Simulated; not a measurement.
# Simulated STM of Co monolayer on Ta(110), started ferromagnetic, part 4 of 4

What would an STM show on Co monolayer on Ta(110), started ferromagnetic at several biases?

Plane-wave DFT, PBE, built-in PAW (the session's first sound run).

So far, absolute magnetization (μB): step 3 (images and spectra) 3.46.

## 5. Another functional: hamiltonian.xc = "rpbe"

This step: plane-wave DFT, RPBE, built-in PAW; Tersoff-Hamann images, but for the change named below.

The geometry is kept and the functional is RPBE; other changes against the main runs: but for the change named below files.

File input.yaml:

```yaml
crystal:
  lattice:
    - [4.6810468915, 0.0, 0.0]
    - [0.0, 3.31, 0.0]
    - [0.0, 0.0, 25.9986242596]
  atoms:
    - { symbol: Ta, position: [0.0, 0.0, 0.3269403763] }
    - { symbol: Ta, position: [0.5, 0.5, 0.3269403763] }
    - { symbol: Ta, position: [0.0, 0.5, 0.4169652724] }
    - { symbol: Ta, position: [0.5, 0.0, 0.4169652724] }
    - { symbol: Ta, position: [0.0, 0.0, 0.5065711833] }
    - { symbol: Ta, position: [0.5, 0.5, 0.5065711833] }
    - { symbol: Ta, position: [0.0, 0.5, 0.5978674124] }
    - { symbol: Ta, position: [0.5, 0.0, 0.5978674124] }
    - { symbol: Co, position: [0.0, 0.0, 0.6681000857], spin: 3.0 }
    - { symbol: Co, position: [0.5, 0.5, 0.6681000857], spin: 3.0 }
magnetization:
  spin_polarized: true
kpoints:
  mp_grid: { grid: [14, 18, 1] }
hamiltonian:
  xc: rpbe
scf:
  occupations: { method: fermi_dirac, width: 0.05 }
  convergence: { dr2_threshold: 1.0e-09 }
  n_extra_bands: 22
efield:
  axis: 3
  dipole_correction: true
  ramp_position: 0.97
  ramp_width: 0.06
output:
  band_densities: [{ e_range: [-0.4, 0] }, { e_range: [0, 0.4] }]
  write_potential: true
  write_density: true
  volumetric_format: npy
```

Launch:

```
> dft run input.yaml --threads 4 --pin off --max-ram 12288MiB --backend cpu --events-out ev --progress --plain --runs-dir out
```

Numbers of over 12 decimals in the logs are rounded to 6 here.

Output:

```text
[...]
Crystal: 10 atoms, lattice volume = 402.830 Å³
Basis set: ecut = 420 eV, 7931 PW (Γ)
Bands: 91, of which v1, the nominal top of the filled ones, is band 69 counted from 1 (68 counted from 0)
Symmetry: 8 space group operations
k-points: 80 of 252
[...]
Starting moments: Σ|m| = 6 μB on 2 of 10 sites
[...]
SCF iter   1: F=—  HF=-89820.663314 eV  |F-HF|=—  |Δ(HF+E_count)|=         —  Δρ=3.69e-2 (↑3.69e-2 ↓2.51e-2)  dr2=1.03e2  dr2_m=1.90e0  M=4.079 μB ∫|m|=4.691 μB  β_m=0.94  ethr=3.10e-3  p=0.000 e·Å  D=3.53e-8 V/Å  ΔV_dip=-0.00 eV  dr2_dipole=4.36e0  V_vac-E_F(+/−)=7.41/7.41 eV  ⟨swp⟩=8.5  Hψ=66956  notcnv=0  defer=130
[...]
SCF iter  17: F=-89816.341019 eV  HF=-89816.341019 eV  |F-HF|=9.31e-10  |Δ(HF+E_count)|=  1.89e-10  Δρ=2.53e-7 (↑8.37e-8 ↓2.53e-7)  dr2=8.07e-10  dr2_m=5.51e-11  M=2.858 μB ∫|m|=3.591 μB  ethr=1.00e-12  p=0.075 e·Å  D=3.38e-2 V/Å  ΔV_dip=-0.88 eV  dr2_dipole=2.43e-10  V_vac-E_F(+/−)=3.80/4.68 eV  ⟨swp⟩=12.3  Hψ=65700  notcnv=0
SCF 1 converged in 17 iterations: F = -89816.341019 eV  dr2 = 8.07e-10
[...]
SCF converged after 17 iterations
Magnetization: 2.8579 μB (70.4289 up, 67.5711 down)
Absolute magnetization: 3.5993 μB (∫|ρ↑−ρ↓|, with the PAW one-centre terms)
[...]
Per-site moments (μB) at R_I (Å): [(-0.010903, 1.182449), (-0.010903, 1.182449), (0.018984, 1.178783), (0.018984, 1.178783), (0.00741247, 1.178783), (0.00741247, 1.178783), (0.029854, 1.016553), (0.029854, 1.016553), (1.391860, 1.016553), (1.391860, 1.016553)]
Free energy (F): -89816.341019 eV
[...]
Internal energy: -89816.244652 eV  (E = F + TS)
E sigma→0 (E₀):  -89816.292836 eV
Entropy (-TS):   -0.096367 eV (-9.637 meV/atom)
Fermi energy:    5.397577 eV
Dipole field:    D = 0.033784 V/Å  (p = 0.075209 e·Å, saw-weighted, corrected)
Work function:   Φ+ = 3.8024 eV   Φ− = 4.6807 eV
[...]
--- Band table (eV; the first three rows and the last of 160) ---
  k-point 0 ↑: bands = [... 65 lower, 5.0606, 5.0709, 5.5443, 5.7831, 5.8714, 5.9001, 6.0349, 6.2234, ... 18 higher]
  k-point 1 ↑: bands = [... 65 lower, 5.0423, 5.0465, 5.4663, 5.7099, 5.7673, 5.8769, 6.0512, 6.1577, ... 18 higher]
  k-point 2 ↑: bands = [... 65 lower, 4.9501, 5.0090, 5.2746, 5.3512, 5.7258, 5.8052, 6.0160, 6.0983, ... 18 higher]
  k-point 79 ↓: bands = [... 65 lower, 5.4227, 5.5903, 5.5903, 5.7411, 5.7411, 5.9275, 5.9275, 6.7929, ... 18 higher]
--- Band densities, each state counted as filled ---
  window                                       electrons  max residual (eV)  cut levels
  e_range: [-0.4, 0]                 2.650794 + 2.781746             2.7e-6           0
  e_range: [0, 0.4]                  1.817460 + 3.293651             1.0e-5           0
```

The job ended after 6.1 min (4 threads of Arm Neoverse V1, shared host; peak memory 5.4 GiB; 24 min of CPU time).

This step gave:

```
energy at zero smearing        : -89816.2928 eV
total moment                   : 2.858 μB
work function, upper face      : 3.802 eV
work function, lower face      : 4.681 eV
dipole along the normal        : 0.07521 e·Å
decay constant at -0.4 V       : 1.119 Å⁻¹
decay constant at +0.4 V       : 1.009 Å⁻¹
step between the vacuum levels : -0.8783 eV
```

Tip height over the top atom over a1 and a2. Constant current at the density 2.978e-05 e/Å^3, sample bias -0.4 V.

Values in Å, 22 rows by 16 columns, each cell a mean:
```
3.497 3.499 3.504 3.507 3.507 3.503 3.496 3.489 3.486 3.489 3.496 3.503 3.507 3.507 3.504 3.499
3.497 3.499 3.503 3.507 3.507 3.503 3.497 3.490 3.487 3.490 3.497 3.503 3.507 3.507 3.503 3.499
3.496 3.498 3.503 3.507 3.507 3.504 3.497 3.491 3.488 3.491 3.497 3.504 3.507 3.507 3.503 3.498
3.495 3.498 3.502 3.506 3.507 3.504 3.498 3.493 3.490 3.493 3.498 3.504 3.507 3.506 3.502 3.498
3.494 3.496 3.501 3.506 3.507 3.505 3.499 3.494 3.492 3.494 3.499 3.505 3.507 3.506 3.501 3.496
3.492 3.495 3.499 3.505 3.507 3.505 3.500 3.496 3.493 3.496 3.500 3.505 3.507 3.505 3.499 3.495
3.490 3.493 3.498 3.504 3.507 3.506 3.502 3.498 3.495 3.498 3.502 3.506 3.507 3.504 3.498 3.493
3.489 3.491 3.497 3.504 3.507 3.507 3.503 3.498 3.496 3.498 3.503 3.507 3.507 3.504 3.497 3.491
3.487 3.490 3.497 3.503 3.507 3.507 3.503 3.499 3.497 3.499 3.503 3.507 3.507 3.503 3.497 3.490
3.486 3.489 3.496 3.503 3.507 3.507 3.504 3.499 3.497 3.499 3.504 3.507 3.507 3.503 3.496 3.489
3.486 3.489 3.496 3.503 3.507 3.507 3.504 3.499 3.497 3.499 3.504 3.507 3.507 3.503 3.496 3.489
3.486 3.489 3.496 3.503 3.507 3.507 3.504 3.499 3.497 3.499 3.504 3.507 3.507 3.503 3.496 3.489
3.487 3.490 3.497 3.503 3.507 3.507 3.503 3.499 3.497 3.499 3.503 3.507 3.507 3.503 3.497 3.490
3.488 3.491 3.497 3.504 3.507 3.507 3.503 3.498 3.496 3.498 3.503 3.507 3.507 3.504 3.497 3.491
3.490 3.493 3.498 3.504 3.507 3.506 3.502 3.498 3.495 3.498 3.502 3.506 3.507 3.504 3.498 3.493
3.492 3.494 3.499 3.505 3.507 3.506 3.501 3.496 3.494 3.496 3.501 3.506 3.507 3.505 3.499 3.494
3.493 3.496 3.501 3.505 3.507 3.505 3.499 3.495 3.492 3.495 3.499 3.505 3.507 3.505 3.501 3.496
3.495 3.498 3.502 3.506 3.507 3.504 3.498 3.493 3.490 3.493 3.498 3.504 3.507 3.506 3.502 3.498
3.496 3.498 3.503 3.507 3.507 3.504 3.497 3.491 3.489 3.491 3.497 3.504 3.507 3.507 3.503 3.498
3.497 3.499 3.503 3.507 3.507 3.503 3.497 3.490 3.487 3.490 3.497 3.503 3.507 3.507 3.503 3.499
3.497 3.499 3.504 3.507 3.507 3.503 3.496 3.489 3.486 3.489 3.496 3.503 3.507 3.507 3.504 3.499
3.497 3.499 3.504 3.507 3.507 3.503 3.496 3.489 3.486 3.489 3.496 3.503 3.507 3.507 3.504 3.499
```
Columns: a1 from 0 to 0.938; rows upwards: a2 from 0 to 0.958.

Tip height over the top atom over a1 and a2. Constant current at the density 3.177e-05 e/Å^3, sample bias -0.4 V, tip polarisation 0.4 along the up spin.

Values in Å, 22 rows by 16 columns, each cell a mean:
```
3.505 3.505 3.506 3.506 3.503 3.499 3.493 3.488 3.486 3.488 3.493 3.499 3.503 3.506 3.506 3.505
3.504 3.505 3.506 3.505 3.503 3.499 3.494 3.489 3.487 3.489 3.494 3.499 3.503 3.505 3.506 3.505
3.503 3.504 3.505 3.505 3.503 3.500 3.496 3.491 3.490 3.491 3.496 3.500 3.503 3.505 3.505 3.504
3.501 3.501 3.503 3.504 3.504 3.501 3.498 3.494 3.493 3.494 3.498 3.501 3.504 3.504 3.503 3.501
3.498 3.499 3.501 3.504 3.504 3.502 3.499 3.497 3.495 3.497 3.499 3.502 3.504 3.504 3.501 3.499
3.495 3.497 3.499 3.502 3.504 3.503 3.501 3.499 3.498 3.499 3.501 3.503 3.504 3.502 3.499 3.497
3.493 3.494 3.498 3.501 3.504 3.504 3.503 3.501 3.501 3.501 3.503 3.504 3.504 3.501 3.498 3.494
3.490 3.492 3.496 3.500 3.503 3.505 3.505 3.503 3.503 3.503 3.505 3.505 3.503 3.500 3.496 3.492
3.488 3.489 3.494 3.499 3.503 3.505 3.506 3.505 3.504 3.505 3.506 3.505 3.503 3.499 3.494 3.489
3.486 3.488 3.493 3.499 3.503 3.506 3.506 3.505 3.505 3.505 3.506 3.506 3.503 3.499 3.493 3.488
3.486 3.488 3.493 3.499 3.503 3.506 3.506 3.505 3.505 3.505 3.506 3.506 3.503 3.499 3.493 3.488
3.486 3.488 3.493 3.499 3.503 3.506 3.506 3.505 3.505 3.505 3.506 3.506 3.503 3.499 3.493 3.488
3.487 3.489 3.494 3.499 3.503 3.505 3.506 3.505 3.504 3.505 3.506 3.505 3.503 3.499 3.494 3.489
3.490 3.491 3.495 3.500 3.503 3.505 3.505 3.503 3.503 3.503 3.505 3.505 3.503 3.500 3.495 3.491
3.493 3.494 3.498 3.501 3.504 3.504 3.503 3.501 3.501 3.501 3.503 3.504 3.504 3.501 3.498 3.494
3.495 3.497 3.499 3.502 3.504 3.504 3.501 3.499 3.498 3.499 3.501 3.504 3.504 3.502 3.499 3.497
3.498 3.499 3.501 3.504 3.504 3.502 3.499 3.497 3.496 3.497 3.499 3.502 3.504 3.504 3.501 3.499
3.501 3.501 3.503 3.504 3.504 3.501 3.498 3.494 3.493 3.494 3.498 3.501 3.504 3.504 3.503 3.501
3.503 3.503 3.505 3.505 3.503 3.500 3.496 3.492 3.490 3.492 3.496 3.500 3.503 3.505 3.505 3.503
3.504 3.505 3.506 3.505 3.503 3.499 3.494 3.489 3.487 3.489 3.494 3.499 3.503 3.505 3.506 3.505
3.505 3.505 3.506 3.506 3.503 3.499 3.493 3.488 3.486 3.488 3.493 3.499 3.503 3.506 3.506 3.505
3.505 3.505 3.506 3.506 3.503 3.499 3.493 3.488 3.486 3.488 3.493 3.499 3.503 3.506 3.506 3.505
```
Columns: a1 from 0 to 0.938; rows upwards: a2 from 0 to 0.958.

Tip height over the top atom over a1 and a2. Constant current at the density 6.511e-05 e/Å^3, sample bias +0.4 V.

Ten even steps from '_' (3.465 Å) to '@' (3.530 Å):
```
@@@@%%##++--..______..--++##%%@@
@@@@%%**++--::..__..::--++**%%@@
%%%%##**++==::::..::::==++**##%%
######**++==----::----==++**####
******++++==============++++****
++++++++++++++++++++++++++++++++
========++++**********++++======
::----==++**##########**++==----
..::::==++**##%%%%%%##**++==::::
__..::--++**%%@@@@@@%%**++--::..
____..--++##%%@@@@@@%%##++--..__
____..--++##%%@@@@@@%%##++--..__
____..--++##%%@@@@@@%%##++--..__
__..::--++**%%@@@@@@%%**++--::..
..::::==++**##%%%%%%##**++==::::
::----==++**##########**++==----
========++++**********++++======
++++++++++++++++++++++++++++++++
******++++==============++++****
######**++==----::----==++**####
%%%%##**++==::::..::::==++**##%%
@@@@%%**++--::..__..::--++**%%@@
@@@@%%##++--..______..--++##%%@@
@@@@%%##++--..______..--++##%%@@
```
Columns: a1 from 0 to 0.938; rows upwards: a2 from 0 to 0.958.

Tip height over the top atom over a1 and a2. Constant current at the density 5.482e-05 e/Å^3, sample bias +0.4 V, tip polarisation 0.4 along the up spin.

Ten even steps from '_' (3.472 Å) to '@' (3.522 Å):
```
@@@@%%##++--::______::--++##%%@@
@@@@%%##++==::..__..::==++##%%@@
%%%%%%##++==--::..::--==++##%%%%
%%####**++==----::----==++**####
********++++==========++++******
++++++++++++++++++++++++++++++++
======++++**************++++====
::----==++**####%%####**++==----
..::--==++##%%%%%%%%%%##++==--::
__..::==++##%%@@@@@@%%##++==::..
____::--++##%%@@@@@@%%##++--::__
____::--++##@@@@@@@@@@##++--::__
____::--++##%%@@@@@@%%##++--::__
__..::==++##%%@@@@@@%%##++==::..
..::--==++##%%%%%%%%%%##++==--::
::----==++**####%%####**++==----
======++++**************++++====
++++++++++++++++++++++++++++++++
********++++==========++++******
%%####**++==----::----==++**####
%%%%%%##++==--::..::--==++##%%%%
@@@@%%##++==::..__..::==++##%%@@
@@@@%%##++--::______::--++##%%@@
@@@@@@##++--::______::--++##@@@@
```
Columns: a1 from 0 to 0.938; rows upwards: a2 from 0 to 0.958.

Site moment by atom:

| atom | site moment (μB) |
| --- | --- |
| Ta1 | -0.01 |
| Ta2 | -0.01 |
| Ta3 | 0.02 |
| Ta4 | 0.02 |
| Ta5 | 0.01 |
| Ta6 | 0.01 |
| Ta7 | 0.03 |
| Ta8 | 0.03 |
| Co9 | 1.39 |
| Co10 | 1.39 |

The work function comes to 3.80 eV, -0.18 eV from the first level.

## 6. The same run with other settings

This step: plane-wave DFT, PBE, built-in PAW; Tersoff-Hamann images.

A run with a changed input: it repeats the earlier run that gave the images with kpoints.mp_grid.grid from [14, 18, 1] to [3, 5, 1]; its output block differs too.

Edit input.yaml of step 5 so:

```diff
@@ -19,5 +19,5 @@
 kpoints:
-  mp_grid: { grid: [14, 18, 1] }
+  mp_grid: { grid: [3, 5, 1] }
 hamiltonian:
-  xc: rpbe
+  xc: pbe
 scf:
```

Output:

```text
[...]
Crystal: 10 atoms, lattice volume = 402.830 Å³
Basis set: ecut = 420 eV, 7931 PW (Γ)
Bands: 91, of which v1, the nominal top of the filled ones, is band 69 counted from 1 (68 counted from 0)
Symmetry: 8 space group operations
k-points: 6 of 15
[...]
Starting moments: Σ|m| = 6 μB on 2 of 10 sites
[...]
SCF iter   1: F=—  HF=-89710.098429 eV  |F-HF|=—  |Δ(HF+E_count)|=         —  Δρ=3.93e-2 (↑3.93e-2 ↓2.60e-2)  dr2=1.03e2  dr2_m=2.30e0  M=3.771 μB ∫|m|=4.568 μB  β_m=0.81  ethr=3.10e-3  p=0.000 e·Å  D=3.53e-8 V/Å  ΔV_dip=-0.00 eV  dr2_dipole=4.45e0  V_vac-E_F(+/−)=7.51/7.51 eV  ⟨swp⟩=8.2  Hψ=4931  notcnv=0  defer=9
[...]
SCF iter  16: F=-89705.809273 eV  HF=-89705.809273 eV  |F-HF|=4.37e-10  |Δ(HF+E_count)|=  5.82e-11  Δρ=1.66e-7 (↑9.44e-8 ↓1.66e-7)  dr2=4.03e-10  dr2_m=1.44e-11  M=2.421 μB ∫|m|=3.378 μB  ethr=1.00e-12  p=0.069 e·Å  D=3.09e-2 V/Å  ΔV_dip=-0.80 eV  dr2_dipole=2.18e-11  V_vac-E_F(+/−)=4.00/4.80 eV  ⟨swp⟩=14.2  Hψ=4148  notcnv=0
SCF 1 converged in 16 iterations: F = -89705.809273 eV  dr2 = 4.03e-10
[...]
SCF converged after 16 iterations
Magnetization: 2.4211 μB (70.2105 up, 67.7895 down)
Absolute magnetization: 3.3882 μB (∫|ρ↑−ρ↓|, with the PAW one-centre terms)
[...]
Per-site moments (μB) at R_I (Å): [(-0.033728, 1.182449), (-0.033728, 1.182449), (-0.00714736, 1.178783), (-0.00714736, 1.178783), (-0.00180139, 1.178783), (-0.00180139, 1.178783), (0.013566, 1.016553), (0.013566, 1.016553), (1.296248, 1.016553), (1.296248, 1.016553)]
Free energy (F): -89705.809273 eV
[...]
Internal energy: -89705.737552 eV  (E = F + TS)
E sigma→0 (E₀):  -89705.773412 eV
Entropy (-TS):   -0.071721 eV (-7.172 meV/atom)
Fermi energy:    5.269202 eV
Dipole field:    D = 0.030861 V/Å  (p = 0.068701 e·Å, saw-weighted, corrected)
Work function:   Φ+ = 3.9981 eV   Φ− = 4.8004 eV
[...]
--- Band table (eV; the first three rows and the last of 12) ---
  k-point 0 ↑: bands = [... 65 lower, 4.9166, 4.9238, 5.4234, 5.6322, 5.7360, 5.7588, 5.9271, 6.1146, ... 18 higher]
  k-point 1 ↑: bands = [... 65 lower, 4.6689, 4.6953, 4.7933, 4.8026, 5.4044, 5.5009, 5.6828, 5.6831, ... 18 higher]
  k-point 2 ↑: bands = [... 65 lower, 4.3055, 4.4272, 4.4548, 4.5145, 4.6815, 4.9703, 5.5295, 5.6548, ... 18 higher]
  k-point 5 ↓: bands = [... 65 lower, 5.0070, 5.1216, 5.1935, 5.3925, 5.4892, 5.5398, 5.7057, 5.7437, ... 18 higher]
--- Band densities, each state counted as filled ---
  window                                       electrons  max residual (eV)  cut levels
  e_range: [-0.4, 0]                 2.533333 + 3.266667             3.1e-6           0
  e_range: [0, 0.4]                  1.733333 + 2.866667             3.0e-5           0
```

Elapsed: 26 s, on 4 threads; peak memory 1.3 GiB; 98 s of CPU time.

| quantity | this run | earlier run | difference |
| --- | --- | --- | --- |
| work function, upper face (eV) | 3.998 | 3.985 | 0.013 |
| work function, lower face (eV) | 4.800 | 4.797 | 0.0037 |
| dipole along the normal (e·Å) | 0.06870 | 0.06948 | -7.8e-4 |
| total moment (μB) | 2.421 | 2.802 | -0.38 |
| decay constant at -0.4 V (Å⁻¹) | 1.132 | 1.156 | -0.024 |
| corrugation at -0.4 V, setpoint from 3.5 Å (Å) | 0.05010 | 0.02114 | 0.029 |
| corrugation at -0.4 V, setpoint from 3.5 Å, polarised tip (Å) | 0.05373 | 0.02086 | 0.033 |
| decay constant at +0.4 V (Å⁻¹) | 1.065 | 1.052 | 0.013 |
| corrugation at +0.4 V, setpoint from 3.5 Å (Å) | 0.05437 | 0.06735 | -0.013 |

What moves beyond 0.01 in its unit (for the dipole 0.5 % and 5e-5 e·Å, for corrugations under 0.1 Å a tenth of their size): total moment (-0.381 μB), corrugation at -0.4 V, setpoint from 3.5 Å, polarised tip (+0.0329 Å), corrugation at -0.4 V, setpoint from 3.5 Å (+0.029 Å), decay constant at -0.4 V (-0.0239 Å⁻¹) and dipole along the normal (-0.000781 e·Å), among others.

The change shows in the results, which are not taken further.

## 7. A changed input

An input spoilt on purpose, to show how the run answers: it repeats the earlier run that gave the images with crystal.lattice from lattice to lattic, and scf.max_iter set to 60; its output block differs too.

Edit input.yaml of step 6 so:

```diff
@@ -1,3 +1,3 @@
 crystal:
-  lattice:
+  lattic:
     - [4.6810468915, 0.0, 0.0]
@@ -19,3 +19,3 @@
 kpoints:
-  mp_grid: { grid: [3, 5, 1] }
+  mp_grid: { grid: [14, 18, 1] }
 hamiltonian:
@@ -26,2 +26,3 @@
   n_extra_bands: 22
+  max_iter: 60
 efield:
```

Output:

```text
Error: YAML parse error: error: line 2 column 3: unknown field `lattic`, expected one of checkpoint, saddle_side, structure_sha256, lattice, periodic, space_group, setting, atoms, reduce_to_primitive, conventional_axes, supercell, defects, symmetry, host
 --> <input>:2:3
  |
1 | crystal:
2 |   lattic:
  |   ^ unknown field `lattic`, expected one of checkpoint, saddle_side, structure_sha256, lattice, periodic, space_group, setting, atoms, reduce_to_primitive, conventional_axes, supercell, defects, symmetry, host
3 |     - [4.6810468915, 0.0, 0.0]
4 |     - [0.0, 3.31, 0.0]
  |
```

It took 0.02 s on 4 threads; peak memory 0.019 GiB.

The program refused the input before any cycle.

The program's message: “Error: YAML parse error: error: line 2 column 3: unknown field `lattic`, expected one of checkpoint, saddle_side, structure_sha256, lattice, periodic, space_group, setting, atoms, reduce_to_primitive, …”

A key was misspelt on purpose.

## 8. What came out

```yaml
work_function: 3.99 eV
filled_states_sample_bias_minus_0p05_v_setpoint_the_mean_density_at_3p5_a: corrugation 0.025 Å, highest over Co
filled_states_sample_bias_minus_0p4_v_setpoint_the_mean_density_at_3p5_a: corrugation 0.021 Å, highest 0.9 Å off the nearest upper atom (Co)
filled_states_sample_bias_minus_1p2_v_setpoint_the_mean_density_at_3p5_a: corrugation 0.015 Å, highest 1.3 Å off the nearest upper atom (Co)
empty_states_sample_bias_plus_0p05_v_setpoint_the_mean_density_at_3p5_a: corrugation 0.059 Å, highest over Co
empty_states_sample_bias_plus_0p4_v_setpoint_the_mean_density_at_3p5_a: corrugation 0.067 Å, highest over Co
empty_states_sample_bias_plus_1p2_v_setpoint_the_mean_density_at_3p5_a: corrugation 0.034 Å, highest over Co
```

The bright spots lie over Co or, by bias and height, over a point to the side of Co or, by bias and height, over a site between the upper atoms in the filled states and over Co in the empty states, with corrugations from 0.015 to 0.067 Å. Between 3 and 5 Å the density falls as exp(−2κz) with κ from 0.97 to 1.16 Å⁻¹, so the current drops by a factor of 7.0 to 10 per ångström. A spin-polarised tip changes the corrugation; over all biases run the largest change is from 0.025 to 0.0042 Å. Windows of 0.1 eV or less hold few states of the mesh, so their images are sensitive to sampling. The Tersoff-Hamann model takes an s-wave tip and leaves out forces between tip and sample. The in-plane cell was held at the value typed in, not relaxed. The magnetic order is the one reached from the typed start; other orders were not compared. Spin-orbit coupling is left out, which matters for the bands of elements this heavy.

[Logs are printed without paths, hosts, clocks, repeated set-up lines and the standing remarks that a program may print on its own settings, such as how far it seeks lower states.]

[Hosts, paths, dates, database ids (printed as entryN), source tags and the programs' standing remarks are cut or masked in the printed files.]
